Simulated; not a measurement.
Computed results, one entry a study.

### Structural relaxation of NiGe, the end x = 1 of the MnP-type NiSi-NiGe line (64 atoms)

The cell holds 64 atoms: 32 Ni and 32 Ge. Its edges and angles: a = 10.869 Å, b = 6.885 Å, c = 11.740 Å, α = 90.0°, β = 90.0°, γ = 90.0°. It derives from NiGe. MnP-type NiSi-NiGe: 64 atoms, 32 of 32 Si sites given to Ge at random, cell and internal coordinates interpolated linearly between the end members (Vegard's rule), displaced by a Gaussian of 0.02 Å. Lattice constants are starting values near those of PBE; then relaxed.

| Quantity | Value |
| --- | --- |
| method | Kohn-Sham DFT, PBE, PAW (set soft_2), plane waves (and 2 further levels or steps) |
| program | unnamed code |
| settings of one run | cutoff 420 eV, 2×3×2 k-mesh, Fermi-Dirac occupations, smearing width 0.1 eV, collinear spin, threads 5, repeats 1×1×1, PAW set soft 2, starting moments on Ni, summing to 25.6 μB |
| cost | 6 runs, 3 min in all on 1 × NVIDIA H100 80GB HBM3 with 5 threads of AMD EPYC 7R13 (Zen 3), shared host (the runs of this entry) |
| notes | The program’s warnings: seeded moment not kept. The host structure and its lattice constant were typed by rule, without a check against the phase diagram. |
| energy change in the relaxation | -12.51 meV/atom |
| r.m.s. displacement | 0.058 Å |
| largest displacement | 0.096 Å |
| free energy per atom | -5067.6648 eV/atom |
| density | 7.944 g/cm³ |
| pressure | -0.006184 GPa |
| r.m.s. force component | 0.00075 eV/Å |
| wall time of the 6 DFT runs | 3 min |

Relaxation lowers the energy by 12.5 meV/atom and moves atoms by 0.058 Å r.m.s.; the r.m.s. force component goes from 0.29 to 7.5e-4 eV/Å. Displacements are taken in the final cell, so they leave out its strain. The cell grew by 0.1 % in volume.

[Hosts, paths, dates, database ids (printed as entryN), source tags and the programs' standing remarks are cut or masked in the printed files.]
